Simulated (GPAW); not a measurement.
# HfGe2N4 monolayer: work function by functional and basis, part 2 of 3

How far do functional and basis move the work function of HfGe2N4 monolayer? Where a layer proves gapped, the work function hangs on where the smearing puts the Fermi level, and the band edges take its place.

GPAW 26.7.0; GPAW, PAW setups; layer in a repeated cell with vacuum, relaxation of atoms and in-plane cell (the session's first sound run).

So far, upper work function (eV): step 3 (plane waves, PBE) 6.01; step 4 (OptPBE vdW: xc = "optPBE-vdW", GPAW, PAW setups, GPAW) 6.26; step 5 (self-consistent run: xc = "vdW-DF2", GPAW, PAW setups, GPAW) 6.49.

## (6) Self-consistent run: xc = "RPBE"

The same geometry under RPBE, to see how far the functional moves the levels against the vacuum.

The input, run.py:

```python
import json
import numpy as np
from ase import Atoms
from gpaw import GPAW, PW

slab = Atoms(
    ['N', 'Ge', 'N', 'Hf', 'N', 'Ge', 'N'],
    positions=[
        [-0.00000, -0.00000, 7.00000],
        [0.00000, 1.79821, 7.60843],
        [0.00000, 1.79821, 9.49354],
        [0.00000, 0.00000, 10.72575],
        [0.00000, 1.79821, 11.95794],
        [0.00000, 1.79821, 13.84305],
        [-0.00000, 0.00000, 14.45149]],
    cell=[[3.11458, -0.0, 0.0], [-1.55729, 2.69731, 0.0], [0.0, 0.0, 21.4515]],
    pbc=[True, True, False])

slab.calc = GPAW(mode=PW(500), xc='RPBE', kpts={'size': (12, 12, 1), 'gamma': True},
                 occupations={'name': 'fermi-dirac', 'width': 0.05}, nbands='200%',
                 convergence={'density': 1e-05}, maxiter=200,
                 poissonsolver={'dipolelayer': 'xy'},
                 symmetry={'tolerance': 1e-3}, txt='slab.txt')
result = {}
energy = slab.get_potential_energy()
fermi = slab.calc.get_fermi_level()
v = slab.calc.get_electrostatic_potential().mean((0, 1)) - fermi
n = slab.calc.get_pseudo_density().mean((0, 1))
L = slab.cell[2, 2]
z = np.arange(len(v)) * L / len(v)
low, high = slab.positions[:, 2].min(), slab.positions[:, 2].max()
below, above = np.interp([low - 4.8, high + 4.8], z, v)
slopes = [np.interp(x, z, np.gradient(v, z)) for x in (low - 4.8, high + 4.8)]
eps = np.array([[slab.calc.get_eigenvalues(k, s) for k in range(len(slab.calc.get_ibz_k_points()))]
                for s in range(slab.calc.get_number_of_spins())]) - fermi
top, bottom = eps[eps < 0].max(), eps[eps > 0].min()
dipole = slab.get_dipole_moment()[2]
print(f'energy {energy:.4f} eV, Fermi level {fermi:.4f} eV, dipole {dipole:.5f} e A')
print(f'potential 4.8 A off the faces, from the Fermi level: lower {below:.4f} eV, upper {above:.4f} eV')
print(f'slope of the potential there: lower {slopes[0]:.5f}, upper {slopes[1]:.5f} eV/A')
print(f'nearest levels on the mesh: {top:.4f} and {bottom:.4f} eV')
print('magnetic moment', round(slab.get_magnetic_moment(), 3))
result.update(energy=energy, fermi=fermi, dipole=dipole, below=below, above=above, slopes=slopes, edges=[top, bottom],
              z=z.tolist(), v=v.tolist(), n=n.tolist(), positions=slab.positions.tolist(),
              forces=slab.get_forces(apply_constraint=False).tolist(), moments=slab.get_magnetic_moments().tolist())
json.dump(result, open('result.json', 'w'))
```

The run is started by

```sh
OMP_NUM_THREADS=1 OPENBLAS_NUM_THREADS=1 python run.py
```

Wall time 97 s (1 thread of Arm Neoverse V1, shared host); peak memory 0.26 GiB.

This step gave:

```
dipole along the normal                    : 9.62e-4 e·Å
levels nearest the Fermi level on the mesh : -0.9058, 0.8408 eV from the Fermi level
upper work function                        : 5.851 eV
lower work function                        : 5.845 eV
upper ionisation energy                    : 6.757 eV
```

The electrostatic potential energy of an electron (without an applied field's), less the Fermi level, planar mean oscillates, so the rows of the table below give means over windows of 1.05 Å about each position, cut where the curve ends. Its maxima inside the range that stand out by 2 % of the span (Å: eV): 8.8: 1.11, 9.9: -7.64, 11.6: -7.64, 12.6: 1.11. Its minima: 7.6: -21.4, 9.5: -11.0, 10.7: -24.6, 12.0: -11.0, 13.9: -21.4.

Table of electrostatic potential energy of an electron (without an applied field's), less the Fermi level, planar mean by z; means over each step:

```
z (Å)  electrostatic potential energy of an electron (without an applied field's), less the Fermi level, planar mean (eV)
 0.53                                                                                                                5.85
 1.58                                                                                                                5.85
 2.63                                                                                                                5.84
 3.68                                                                                                                5.84
 4.73                                                                                                                5.81
 5.78                                                                                                                4.89
 6.83                                                                                                               -10.5
 7.88                                                                                                               -13.9
 8.93                                                                                                               -1.95
 9.98                                                                                                               -11.7
11.03                                                                                                               -17.6
12.08                                                                                                               -6.05
13.13                                                                                                               -5.10
14.18                                                                                                               -18.4
15.23                                                                                                                1.67
16.28                                                                                                                5.71
17.33                                                                                                                5.84
18.38                                                                                                                5.85
19.43                                                                                                                5.85
20.48                                                                                                                5.85
```

The highest filled level lies 0.906 eV under the Fermi level, so the ionisation energy from the upper face is 5.851 + 0.906 = 6.757 eV, against 6.885 eV in the base run.

## (7) Self-consistent run: xc = "revPBE"

The same geometry under revPBE, to see how far the functional moves the levels against the vacuum.

run.py, as its differences from that of step 6:

```diff
@@ -18,3 +18,3 @@
 
-slab.calc = GPAW(mode=PW(500), xc='RPBE', kpts={'size': (12, 12, 1), 'gamma': True},
+slab.calc = GPAW(mode=PW(500), xc='revPBE', kpts={'size': (12, 12, 1), 'gamma': True},
                  occupations={'name': 'fermi-dirac', 'width': 0.05}, nbands='200%',
```

Elapsed: 98 s, on 1 thread; peak memory 0.27 GiB.

This step gave:

- dipole along the normal: 9.63e-4 e·Å
- levels nearest the Fermi level on the mesh: -0.8994, 0.8357 eV from the Fermi level
- upper work function: 5.863 eV
- lower work function: 5.857 eV
- upper ionisation energy: 6.762 eV

The electrostatic potential energy of an electron (without an applied field's), less the Fermi level, planar mean oscillates, so the rows of the table below give means over windows of 1.05 Å about each position, cut where the curve ends. Its maxima inside the range that stand out by 2 % of the span (Å: eV): 8.8: 1.14, 9.9: -7.60, 11.6: -7.60, 12.6: 1.15. Its minima: 7.6: -21.4, 9.5: -10.9, 10.7: -24.6, 12.0: -10.9, 13.9: -21.4.

Table of electrostatic potential energy of an electron (without an applied field's), less the Fermi level, planar mean by z; means over each step:

z (Å), electrostatic potential energy of an electron (without an applied field's), less the Fermi level, planar mean (eV) and a bar from the least value:
```
     0.53        5.9 ##############################
     1.58        5.9 ##############################
     2.63        5.9 ##############################
     3.68        5.9 ##############################
     4.73        5.8 ##############################
     5.78        4.9 #############################
     6.83      -10.5 ##########
     7.88      -13.9 ######
     8.93       -1.9 ####################
     9.98      -11.6 ########
    11.03      -17.6 #
    12.08       -6.0 ###############
    13.13       -5.1 ################
    14.18      -18.4 
    15.23        1.7 #########################
    16.28        5.7 ##############################
    17.33        5.9 ##############################
    18.38        5.9 ##############################
    19.43        5.9 ##############################
    20.48        5.9 ##############################
```

The highest filled level lies 0.899 eV under the Fermi level, so the ionisation energy from the upper face is 5.863 + 0.899 = 6.762 eV, against 6.885 eV in the base run.

## (8) Self-consistent run: xc = "LDA"

The same geometry under LDA, to see how far the functional moves the levels against the vacuum.

run.py, as its differences from that of step 7:

```diff
@@ -18,3 +18,3 @@
 
-slab.calc = GPAW(mode=PW(500), xc='revPBE', kpts={'size': (12, 12, 1), 'gamma': True},
+slab.calc = GPAW(mode=PW(500), xc='LDA', kpts={'size': (12, 12, 1), 'gamma': True},
                  occupations={'name': 'fermi-dirac', 'width': 0.05}, nbands='200%',
```

It took 96 s on 1 thread; peak memory 0.27 GiB.

This step gave:

| Quantity | Value |
| --- | --- |
| dipole along the normal | 9.83e-4 e·Å |
| levels nearest the Fermi level on the mesh | -0.8160, 0.7887 eV from the Fermi level |
| upper work function | 6.387 eV |
| lower work function | 6.381 eV |
| upper ionisation energy | 7.203 eV |

The highest filled level lies 0.816 eV under the Fermi level, so the ionisation energy from the upper face is 6.387 + 0.816 = 7.203 eV, against 6.885 eV in the base run.

## (9) Real-space grid: mode = "fd"

A real-space grid is a second complete basis, so it checks the plane-wave result.

run.py, as its differences from that of step 8:

```diff
@@ -3,3 +3,3 @@
 from ase import Atoms
-from gpaw import GPAW, PW
+from gpaw import GPAW
 
@@ -18,3 +18,3 @@
 
-slab.calc = GPAW(mode=PW(500), xc='LDA', kpts={'size': (12, 12, 1), 'gamma': True},
+slab.calc = GPAW(mode='fd', h=0.18, xc='PBE', kpts={'size': (12, 12, 1), 'gamma': True},
                  occupations={'name': 'fermi-dirac', 'width': 0.05}, nbands='200%',
```

Wall time 3.7 min (1 thread); peak memory 0.71 GiB.

Numbers from this step:

```
dipole along the normal                    : -2.82e-4 e·Å
levels nearest the Fermi level on the mesh : -0.8999, 0.8795 eV from the Fermi level
upper work function                        : 6.030 eV
lower work function                        : 6.024 eV
upper ionisation energy                    : 6.930 eV
```

The electrostatic potential energy of an electron (without an applied field's), less the Fermi level, planar mean oscillates, so the rows of the table below give means over windows of 1.16 Å about each position, cut where the curve ends. Its maxima inside the range that stand out by 2 % of the span (Å: eV): 8.8: 1.23, 9.9: -7.57, 11.5: -7.57, 12.7: 1.24. Its minima: 7.5: -21.3, 9.6: -10.8, 10.7: -24.5, 11.9: -10.8, 13.9: -21.3.

Table of electrostatic potential energy of an electron (without an applied field's), less the Fermi level, planar mean by z; means over each step:

```
z (Å)  electrostatic potential energy of an electron (without an applied field's), less the Fermi level, planar mean (eV)
 0.58                                                                                                                6.02
 1.74                                                                                                                6.02
 2.90                                                                                                                6.02
 4.06                                                                                                                6.02
 5.22                                                                                                                5.86
 6.38                                                                                                               -1.01
 7.54                                                                                                               -17.8
 8.70                                                                                                               -1.51
 9.86                                                                                                               -10.6
11.02                                                                                                               -17.2
12.18                                                                                                               -4.84
13.34                                                                                                               -9.27
14.50                                                                                                               -12.7
15.66                                                                                                                4.94
16.82                                                                                                                6.00
17.98                                                                                                                6.03
19.14                                                                                                                6.03
20.30                                                                                                                6.03
```

The highest filled level lies 0.900 eV under the Fermi level, so the ionisation energy from the upper face is 6.030 + 0.900 = 6.930 eV, against 6.885 eV in the base run.

## (10) Atomic orbitals: mode = "lcao"

Atom-centred orbitals end a few angstrom from the surface, which tests how much the density's tail matters.

run.py, as its differences from that of step 9:

```diff
@@ -18,4 +18,4 @@
 
-slab.calc = GPAW(mode='fd', h=0.18, xc='PBE', kpts={'size': (12, 12, 1), 'gamma': True},
-                 occupations={'name': 'fermi-dirac', 'width': 0.05}, nbands='200%',
+slab.calc = GPAW(mode='lcao', basis='dzp', h=0.18, xc='PBE', kpts={'size': (12, 12, 1), 'gamma': True},
+                 occupations={'name': 'fermi-dirac', 'width': 0.05}, nbands='120%',
                  convergence={'density': 1e-05}, maxiter=200,
```

It took 4.2 min on 1 thread; peak memory 0.32 GiB.

This step gave:

```
levels nearest the Fermi level on the mesh : -0.8751, 0.8666 eV from the Fermi level
upper work function                        : 6.008 eV
lower work function                        : 6.002 eV
upper ionisation energy                    : 6.883 eV
```

(Part 2 of 3 ends here.)

[Logs are printed without paths, hosts, clocks, repeated set-up lines and the standing remarks that a program may print on its own settings, such as how far it seeks lower states.]

[Hosts, paths, dates, database ids (printed as entryN), source tags and the programs' standing remarks are cut or masked in the printed files.]
